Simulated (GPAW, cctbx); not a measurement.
## What do these deviations say about the bonding?

(ZnTe)3(HgTe)3, P-4m2 (no. 115), a = 4.5319 Å, b = 4.5319 Å, c = 19.2507 Å, α = 90.00°, β = 90.00°, γ = 90.00°.

| atom | mult. | x | y | z |
| --- | --- | --- | --- | --- |
| Hg1 | 2 | 1/2 | 1/2 | 0.3197 |
| Hg2 | 1 | 0 | 0 | 1/2 |
| Te1 | 2 | 1/2 | 0 | 0.9235 |
| Te2 | 2 | 1/2 | 0 | 0.2287 |
| Te3 | 2 | 0 | 1/2 | 0.4099 |
| Zn1 | 2 | 0 | 0 | 0.8471 |
| Zn2 | 1 | 1/2 | 1/2 | 0 |

The cell is a (ZnTe)3(HgTe)3 superlattice along [001] of the zinc-blende type, started at the mean lattice constant and relaxed freely, with no substrate.

Absolute values of the static structure factors of the conventional cell from DFT (PBE, GPAW) against free spherical atoms, in electrons:

| hkl | d (Å) | free atoms | crystal |
| --- | --- | --- | --- |
| 001 | 19.251 | 65.05 | 65.03 |
| 002 | 9.625 | 9.67 | 9.67 |
| 003 | 6.417 | 32.37 | 32.32 |
| 004 | 4.813 | 22.13 | 22.08 |
| 100 | 4.532 | 47.70 | 47.67 |
| 101 | 4.411 | 7.46 | 7.45 |
| 102 | 4.100 | 128.15 | 128.06 |
| 005 | 3.850 | 85.31 | 84.96 |
| 103 | 3.702 | 396.48 | 396.59 |
| 104 | 3.299 | 68.79 | 68.93 |

**Question.** Which way does charge move, and which reflections show it best?

Project each element's phase sum on the total phase. |F| rises if density moves to atoms that scatter in phase and falls if it moves to atoms that scatter against it; the rule is for low angles, since changes of shape take over beyond. Where all elements are in phase the terms compete, and the compactness of the donor's and the acceptor's density matters too.

| hkl | Hg in phase | Te in phase | Zn in phase | change (e) | (%) |
| --- | --- | --- | --- | --- | --- |
| 001 | +1.8 | -0.4 | -2.1 | -0.01 | 0.0 |
| 002 | +0.3 | -0.1 | -0.3 | -0.01 | -0.1 |
| 003 | +0.9 | -0.3 | -0.9 | -0.05 | -0.2 |
| 004 | +0.6 | -0.2 | -0.5 | -0.06 | -0.3 |
| 100 | +1.0 | 0.0 | -1.0 | -0.02 | 0.0 |
| 101 | +0.2 | 0.0 | -0.1 | -0.01 | -0.1 |
| 102 | +2.2 | +0.2 | -1.6 | -0.09 | -0.1 |
| 005 | +2.6 | -1.7 | -1.2 | -0.35 | -0.4 |

Low-angle reflections that set elements apart and change by more than 0.05 e: 003, 004, 102 and 005 (001, 002, 100 and 101 hardly move and tell little). The signs fit a gain of density on Te and a loss on Hg and Zn. The best witness is 005, -0.4 %, where Te enters with -1.7. The real-space density agrees: Voronoi charges Hg +0.18, Te -0.16, Zn +0.14 e. The shortest bond, Te–Zn, has Δρ = +0.08 e/Å³ at its midpoint.

Run times and hardware (ZnHgTe2), on shared hosts:

| program | run | level | atoms | k-mesh | cutoff | hardware | wall time |
| --- | --- | --- | --- | --- | --- | --- | --- |
| GPAW | relaxation | PBE | 12 | 5×5×2 | 570 eV | 4 MPI ranks of Arm Neoverse V1 | 35 min |
| GPAW | SCF and density | PBE | 12 | 6×6×2 | 450 eV | 4 MPI ranks of Arm Neoverse V1 | 2.2 min |
| cctbx | structure factors | – | – | – | – | 1 thread of Arm Neoverse V1 | 0.48 s |

Each time is that of one step. Some steps read the files of earlier runs, which need not all be listed here.
